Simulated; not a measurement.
# Rh(111) / 1 × (1 Ru(0001), 1 Rh(111)) / Rh(111): do interface resistances add?

Aim: resistance against the number of bilayers, first Rh(111) / 1 × (1 Ru(0001), 1 Rh(111)) / Rh(111).

Main program and level: unnamed code; plane-wave DFT, PBE, PAW files; ballistic transport by layer matching (Landauer), zero bias; PAW set soft_1.

Most raw output is cut from this account.

**1. The starting structure**

The cell holds 9 atoms: 8 Rh and 1 Ru. Cell: a = 2.689 Å, b = 2.689 Å, c = 19.733 Å, α = 90.0°, β = 90.0°, γ = 120.0°. It derives from Rh and Ru. Regions: lead, 8 atoms (8 Rh); films, 1 atom (1 Ru). The structure is stacked along c, and the current runs across the ab planes.

**2. With 1 film**

The film is laid into the lead at the lead's in-plane lattice, and the cell closes on the lead's own image. The mesh across the current, 32×32, is finer than the density's, because channels open and close sharply across the zone. Energies from -1 to 1 eV in steps of 0.036 eV cover the slope of the Fermi function at 300 K, so the program can form a conductance.

input.yaml reads:

```yaml
crystal:
  lattice:
    - [2.6891977995, 0.0, 0.0]
    - [-1.3445988998, 2.3289136102, 0.0]
    - [0.0, 0.0, 19.7332330773]
  atoms:
    - { symbol: Rh, position: [0.0, 0.0, 0.0556351004] }
    - { symbol: Rh, position: [0.3333333333, 0.6666666667, 0.1669053013] }
    - { symbol: Rh, position: [0.6666666667, 0.3333333333, 0.2781755022] }
    - { symbol: Rh, position: [0.0, 0.0, 0.3894457031] }
    - { symbol: Ru, position: [0.3333333333, 0.6666666667, 0.5] }
    - { symbol: Rh, position: [0.6666666667, 0.3333333333, 0.6105542969] }
    - { symbol: Rh, position: [0.0, 0.0, 0.7218244978] }
    - { symbol: Rh, position: [0.3333333333, 0.6666666667, 0.8330946987] }
    - { symbol: Rh, position: [0.6666666667, 0.3333333333, 0.9443648996] }
kpoints:
  mp_grid: { grid: [16, 16, 2] }
hamiltonian:
  xc: pbe
  pseudopotentials: { kind: paw, paw: { folder: soft_1 } }
scf:
  occupations: { method: fermi_dirac, width: 0.1 }
output:
  transmission: { leads: [[0, 1]], kmesh: [32, 32], e_range: [-1.0, 1.0], de: 0.036 }
  write_potential: true
  write_density: true
  volumetric_format: npy
  elf: true
```

Command:

```
$ dft run input.yaml --threads 4 --pin off --max-ram 8192MiB --backend cpu --events-out ev --progress --plain --runs-dir out
```

The job ended after 1.8 min (4 threads of Arm Neoverse V1, shared host; peak memory 0.81 GiB).

Numbers from this step:

```yaml
free_energy: -57102.3089 eV
energy_at_zero_smearing: -57102.1185 eV
fermi_energy: 22.50 eV
cell_area: 6.263 Å²
step_of_the_lead_s_potential: 6.9 meV
ballistic_conductance_of_the_lead: 2.23e15 S/m²
estimated_errors_of_the_lead_s_conductance: 0, 2.9, 0.1 % (band edges, k-mesh, distance from neutral)
lead_conductance_per_cell: 1.801 G₀
conductance_of_the_junction: 1.65e15 S/m²
junction_conductance_per_cell: 1.335 G₀
estimated_errors_of_the_junction_s_conductance: 0.4, 0.9, 2.2, 1.9, 0 % (energy step, band edges, k-mesh, leads' steps, distance from neutral)
area_resistance_that_the_stack_adds_contact_term_taken_off_spin_by_spin: 0.1565 fΩ m²
```

Per spin. Transmission, zone mean against energy, zero at the Fermi level:

energy (eV), transmission, zone mean and a bar from the least value:
```
   -1.000       1.43 ##############################
   -0.964       1.42 ##############################
   -0.892       1.39 #############################
   -0.856       1.37 ############################
   -0.784       1.32 ##########################
   -0.748       1.32 ##########################
   -0.676       1.30 ##########################
   -0.640       1.31 ##########################
   -0.568       1.31 ##########################
   -0.532       1.31 ##########################
   -0.460       1.28 #########################
   -0.424       1.27 ########################
   -0.352       1.26 ########################
   -0.316       1.26 ########################
   -0.244       1.27 ########################
   -0.208       1.27 #########################
   -0.136       1.31 ##########################
   -0.100       1.32 ##########################
   -0.028       1.34 ###########################
    0.008       1.34 ###########################
    0.080       1.32 ##########################
    0.116       1.30 ##########################
    0.188       1.36 ############################
    0.224       1.36 ############################
    0.296       1.34 ###########################
    0.332       1.30 ##########################
    0.404       1.22 #######################
    0.440       1.23 #######################
    0.512       1.12 ####################
    0.548       1.07 ##################
    0.620       0.97 ##############
    0.656       0.88 ###########
    0.728       0.84 ##########
    0.764       0.81 #########
    0.836       0.74 ######
    0.872       0.72 ######
    0.944       0.58 #
    0.980       0.56
```

Per spin. The open channels, zone mean, lead by energy, zero at the Fermi level:

```csv
energy (eV),"open channels, zone mean, lead"
-1.000,1.84
-0.964,1.80
-0.892,1.76
-0.856,1.78
-0.784,1.69
-0.748,1.74
-0.676,1.75
-0.640,1.74
-0.568,1.72
-0.532,1.73
-0.460,1.72
-0.424,1.70
-0.352,1.67
-0.316,1.68
-0.244,1.66
-0.208,1.71
-0.136,1.74
-0.100,1.78
-0.028,1.79
0.008,1.79
0.080,1.83
0.116,1.83
0.188,1.87
0.224,1.91
0.296,1.98
0.332,1.96
0.404,1.96
0.440,1.97
0.512,1.80
0.548,1.71
0.620,1.42
0.656,1.40
0.728,1.20
0.764,1.08
0.836,0.958
0.872,0.853
0.944,0.794
0.980,0.653
```

Transmission over k1 and k2. At 0.0080 eV from the Fermi level.

Values, 12 rows by 16 columns, each cell a mean:
```
1.98 1.93 1.32 1.05 0.99 0.99 1.17 1.63 2.29 1.53 0.44 0.51 0.91 0.84 0.33 1.05
1.09 1.43 1.75 1.63 1.67 1.89 1.67 1.72 1.72 1.42 0.81 0.49 0.78 0.91 0.59 0.63
0.99 1.06 1.74 1.54 1.66 1.52 1.49 1.60 1.59 1.73 1.14 0.98 0.95 0.86 0.78 0.94
0.96 1.00 1.97 1.50 1.70 1.61 1.56 1.58 1.67 1.53 1.75 1.47 0.99 0.87 0.25 0.60
1.13 1.14 1.78 1.47 1.61 1.54 1.44 1.39 1.45 1.56 1.51 1.62 1.52 1.14 1.00 1.03
2.28 1.86 1.69 1.51 1.76 1.56 1.41 1.43 1.61 1.38 1.54 1.67 1.65 1.64 1.68 2.28
1.95 1.59 1.57 1.66 1.60 1.59 1.53 1.37 1.47 1.30 1.48 1.60 1.56 1.61 1.78 1.56
0.86 0.34 0.89 1.06 1.54 1.71 1.51 1.57 1.49 1.48 1.52 1.59 1.42 1.78 1.49 0.98
0.95 0.52 0.57 0.96 0.99 1.46 1.65 1.60 1.75 1.62 1.60 1.71 1.63 1.71 1.48 0.99
0.92 0.86 0.88 0.88 0.90 0.94 1.21 1.67 1.51 1.55 1.56 1.59 1.59 1.55 1.61 0.95
0.91 0.19 0.64 0.86 0.58 0.29 0.99 1.66 1.81 1.64 1.44 1.50 1.39 1.62 1.73 1.61
2.25 0.91 0.76 0.96 0.94 0.67 0.95 2.10 2.40 1.41 0.89 0.99 0.99 0.91 1.35 2.22
```
Columns: k1 (b1) from -0.5 to 0.469; rows upwards: k2 (b2) from -0.5 to 0.469.

Open channels over k1 and k2. At 0.0080 eV from the Fermi level.

Ten even steps from '_' (0.00) to '@' (3.00), each cell a mean:
```
%%%%##**%%==--------------%%****@@%%****--::--------------::++**
==**##**%%**++------------****%%##****==--__..------------__..==
++%%**%%@@@@%%##**%%@@@@****@@@@@@@@**%%++------++**==****------
----==**@@%%**%%****@@@@%%**%%**%%%%%%**----------====**==------
--------##%%********######**********@@**--------------****------
--------%%**********************************------------==------
--------@@@@@@**************************%%@@%%==----------__::--
==------%%%%@@****************************%%@@%%==------==....--
==%%++++****##******************************##********++%%--++++
##****##@@%%******************####****************%%%%####****##
@@%%%%##@@%%******************@@@@%%******************@@@@**%%@@
%%%%****%%%%####****************%%%%******************##@@%%****
==****==%%**####**************************************####****%%
++--::::**------++##@@##****************************@@####------
----..__----------**@@@@%%**************************@@@@@@------
------::------------==%%##**************************####@@------
--------**==------------==**%%************************%%**------
--------==**--------------**@@####**##**%%@@@@****##**##@@**----
==------****++**==------==%%**@@@@%%@@****@@@@%%**%%%%@@@@%%****
==--..__====--====--..__==++**####@@##**============####@@##**##
##**==..--------------..--****##@@****##--------------++##**%%##
@@%%**--++--------------++==**@@@@%%**++++--------------##==**@@
```
Columns: k1 (b1) from -0.5 to 0.469; rows upwards: k2 (b2) from -0.5 to 0.469.

Electrostatic potential energy in the ca plane at fractional y = 0.667, with atoms of Rh and Ru within 0.2 Å of it. With pseudopotentials it is smooth inside the atoms' cores, unlike the true potential.

Ten even steps from '0' (-55 eV) to '9' (25 eV), each cell a mean:
```
75689999999975689875689999999865689865789999
75689999999975689975689999999865689865799999
87899976789987799987899976789987899987899976
99999732369999999999999721269999999999999632
99999510048999999999998400048999999999998400
99999510048999999999998400048999999999998400
99999731269999999999999620269999999999999631
87899975689987899987899875689987899987899865
```
Columns run along c (16.0 Å, from fractional 0.04 to 0.85 of the cell; values clipped at the 3rd and 97th percentile), rows up along a (2.7 Å). Atoms in or near the plane, at fractional coordinates: Rh at (0.17, 0.33), Ru at (0.50, 0.33), Rh at (0.83, 0.33).

ELF in the ca plane at fractional y = 0.667, with atoms of Rh and Ru within 0.2 Å of it. It is the smooth field of the valence electrons, not physical close to the nuclei.

Ten even steps from '0' (0.19) to '9' (0.74), each cell a mean:
```
24310001000034211024311111111134201124300001
24310001000034211024311111111134201124300001
12100023210012100012101123211112100012100023
00000267630100000000011267621100000000010367
01110389950111000001111476741111000001110599
01110389950111000001111476741111000001110589
00010268730100000000011367631100000000010378
12100024310012100012111124311012100012100134
```
Columns run along c (16.0 Å, from fractional 0.04 to 0.85 of the cell), rows up along a (2.7 Å). Atoms in or near the plane, at fractional coordinates: Rh at (0.17, 0.33), Ru at (0.50, 0.33), Rh at (0.83, 0.33).

Valence density in the ca plane at fractional y = 0.667, with atoms of Rh and Ru within 0.2 Å of it. It is the smooth field of the valence electrons, not physical close to the nuclei.

Ten steps, logarithmic in the rise over the least value, from '0' (0 e/Å³) to '9' (13 e/Å³), each cell a mean:
```
45531122211245532245531122211345422355421122
45531122211245532245531122211355432345421122
34321245431234421234321245421234321234321245
22212478752122210122212478742122210122212578
11112589973111100011112689863111100011113699
11112589973111100011112689863111100011113699
22212478852122210122212578752122110122212578
34321245531234321234321245431234321234321355
```
Columns run along c (16.0 Å, from fractional 0.04 to 0.85 of the cell), rows up along a (2.7 Å). Atoms in or near the plane, at fractional coordinates: Rh at (0.17, 0.33), Ru at (0.50, 0.33), Rh at (0.83, 0.33).

The lead's potential steps by 6.9 meV from period to period, small in itself. The program estimates the junction's conductance to 2.2 % from the k-mesh, 0 % from the leads' distance from neutral and 1.9 % from their steps.

By hand: 1/G − 1/G_lead = 1/1.652 − 1/2.228 = 0.156 fΩ m² with G in 10¹⁵ S/m².

**3. With 2 films, k-mesh 16×16×1, bilayers 2**

The stack now holds 2 films; the k-mesh follows the cell, and the energies span -0.27 to 0.27 eV.

System of this step: Rh(111) / 2 × (1 Ru(0001), 1 Rh(111)) / Rh(111). The cell holds 12 atoms: 10 Rh and 2 Ru. Its edges and angles: a = 2.689 Å, b = 2.689 Å, c = 26.292 Å, α = 90.0°, β = 90.0°, γ = 120.0°. It derives from Rh and Ru. Regions: lead, 9 atoms (9 Rh); films, 3 atoms (2 Ru and 1 Rh). The structure is stacked along c, and the current runs across the ab planes.

input.yaml reads:

```yaml
crystal:
  lattice:
    - [2.6891977995, 0.0, 0.0]
    - [-1.3445988998, 2.3289136102, 0.0]
    - [0.0, 0.0, 26.292141302]
  atoms:
    - { symbol: Rh, position: [0.0, 0.0, 0.0417562188] }
    - { symbol: Rh, position: [0.3333333333, 0.6666666667, 0.1252686563] }
    - { symbol: Rh, position: [0.6666666667, 0.3333333333, 0.2087810939] }
    - { symbol: Rh, position: [0.0, 0.0, 0.2922935315] }
    - { symbol: Ru, position: [0.3333333333, 0.6666666667, 0.3752686563] }
    - { symbol: Rh, position: [0.6666666667, 0.3333333333, 0.4582437812] }
    - { symbol: Ru, position: [0.0, 0.0, 0.5412189061] }
    - { symbol: Rh, position: [0.3333333333, 0.6666666667, 0.624194031] }
    - { symbol: Rh, position: [0.6666666667, 0.3333333333, 0.7077064685] }
    - { symbol: Rh, position: [0.0, 0.0, 0.7912189061] }
    - { symbol: Rh, position: [0.3333333333, 0.6666666667, 0.8747313437] }
    - { symbol: Rh, position: [0.6666666667, 0.3333333333, 0.9582437812] }
kpoints:
  mp_grid: { grid: [16, 16, 1] }
hamiltonian:
  xc: pbe
  pseudopotentials: { kind: paw, paw: { folder: soft_1 } }
scf:
  occupations: { method: fermi_dirac, width: 0.1 }
output:
  transmission:
    leads: [[0, 1]]
    kmesh: [32, 32]
    e_range: [-0.27, 0.27]
    de: 0.036
  write_potential: true
  write_density: true
  volumetric_format: npy
```

Run time: 62 s. Hardware: 4 threads; peak memory 0.9 GiB; 3.6 min of CPU time.

This step gave:

```
free energy                                                                : -75786.8477 eV
energy at zero smearing                                                    : -75786.6021 eV
Fermi energy                                                               : 22.56 eV
step of the lead's potential                                               : 2.6 meV
estimated errors of the lead's conductance                                 : 0, 3, 0.2 % (band edges, k-mesh, distance from neutral)
lead conductance per cell                                                  : 1.799 G₀
conductance of the junction                                                : 1.42e15 S/m²
junction conductance per cell                                              : 1.146 G₀
estimated errors of the junction's conductance                             : 0.2, 0.8, 3.5, 0.9, 0.3 % (energy step, band edges, k-mesh, leads' steps, distance from neutral)
area resistance that the stack adds (contact term taken off, spin by spin) : 0.2559 fΩ m²
```

Per spin. Table of transmission, zone mean by energy, zero at the Fermi level:

```csv
energy (eV),"transmission, zone mean"
-0.270,1.09
-0.234,1.10
-0.198,1.08
-0.162,1.09
-0.126,1.12
-0.090,1.11
-0.054,1.12
-0.018,1.14
0.018,1.16
0.054,1.17
0.090,1.17
0.126,1.17
0.162,1.18
0.198,1.21
0.234,1.21
0.270,1.20
```

The conductance of the junction is 1.4e15 S/m², 14 % under the 1.7e15 S/m² of the last finished run.

**4. With 4 films, k-mesh 16×16×1, bilayers 4**

The stack now holds 4 films; the k-mesh follows the cell, and the energies span -0.27 to 0.27 eV.

System of this step: Rh(111) / 4 × (1 Ru(0001), 1 Rh(111)) / Rh(111). The cell holds 15 atoms: 11 Rh and 4 Ru. Cell: a = 2.689 Å, b = 2.689 Å, c = 32.823 Å, α = 90.0°, β = 90.0°, γ = 120.0°. It derives from Rh and Ru. Regions: lead, 8 atoms (8 Rh); films, 7 atoms (4 Ru and 3 Rh). The structure is stacked along c, and the current runs across the ab planes.

input.yaml, the sections that differ from step 3:

```yaml
crystal:
  lattice:
    - [2.6891977995, 0.0, 0.0]
    - [-1.3445988998, 2.3289136102, 0.0]
    - [0.0, 0.0, 32.8227953253]
  atoms:
    - { symbol: Rh, position: [0.0, 0.0, 0.033448108] }
    - { symbol: Rh, position: [0.3333333333, 0.6666666667, 0.1003443241] }
    - { symbol: Rh, position: [0.6666666667, 0.3333333333, 0.1672405402] }
    - { symbol: Rh, position: [0.0, 0.0, 0.2341367563] }
    - { symbol: Ru, position: [0.3333333333, 0.6666666667, 0.3006025672] }
    - { symbol: Rh, position: [0.6666666667, 0.3333333333, 0.3670683782] }
    - { symbol: Ru, position: [0.0, 0.0, 0.4335341891] }
    - { symbol: Rh, position: [0.3333333333, 0.6666666667, 0.5] }
    - { symbol: Ru, position: [0.6666666667, 0.3333333333, 0.5664658109] }
    - { symbol: Rh, position: [0.0, 0.0, 0.6329316218] }
    - { symbol: Ru, position: [0.3333333333, 0.6666666667, 0.6993974328] }
    - { symbol: Rh, position: [0.6666666667, 0.3333333333, 0.7658632437] }
    - { symbol: Rh, position: [0.0, 0.0, 0.8327594598] }
    - { symbol: Rh, position: [0.3333333333, 0.6666666667, 0.8996556759] }
    - { symbol: Rh, position: [0.6666666667, 0.3333333333, 0.966551892] }
# kpoints, hamiltonian, scf, output: as in step 3
```

Run time: 82 s. Hardware: 4 threads; peak memory 1.3 GiB; 4.7 min of CPU time.

This step gave:

```yaml
free_energy: -93947.0582 eV
energy_at_zero_smearing: -93946.7555 eV
fermi_energy: 22.66 eV
step_of_the_lead_s_potential: 5.8 meV
estimated_errors_of_the_lead_s_conductance: 0, 2.9, 0.1 % (band edges, k-mesh, distance from neutral)
lead_conductance_per_cell: 1.801 G₀
conductance_of_the_junction: 1.22e15 S/m²
junction_conductance_per_cell: 0.9836 G₀
estimated_errors_of_the_junction_s_conductance: 0.2, 0.4, 3.5, 2.5, 0.2 % (energy step, band edges, k-mesh, leads' steps, distance from neutral)
area_resistance_that_the_stack_adds_contact_term_taken_off_spin_by_spin: 0.3730 fΩ m²
```

Per spin. Transmission, zone mean against energy, zero at the Fermi level:

```csv
energy (eV),"transmission, zone mean"
-0.270,1.04
-0.234,1.02
-0.198,0.984
-0.162,0.986
-0.126,1.00
-0.090,0.967
-0.054,0.960
-0.018,0.973
0.018,0.987
0.054,1.01
0.090,1.03
0.126,1.01
0.162,1.02
0.198,1.06
0.234,1.10
0.270,1.15
```

The conductance of the junction is 1.2e15 S/m², 14 % under the 1.4e15 S/m² of the last finished run.

(Part 1 of 2 ends here.)

[Logs are printed without paths, hosts, clocks, repeated set-up lines and the standing remarks that a program may print on its own settings, such as how far it seeks lower states.]

[Hosts, paths, dates, database ids (printed as entryN), source tags and the programs' standing remarks are cut or masked in the printed files.]
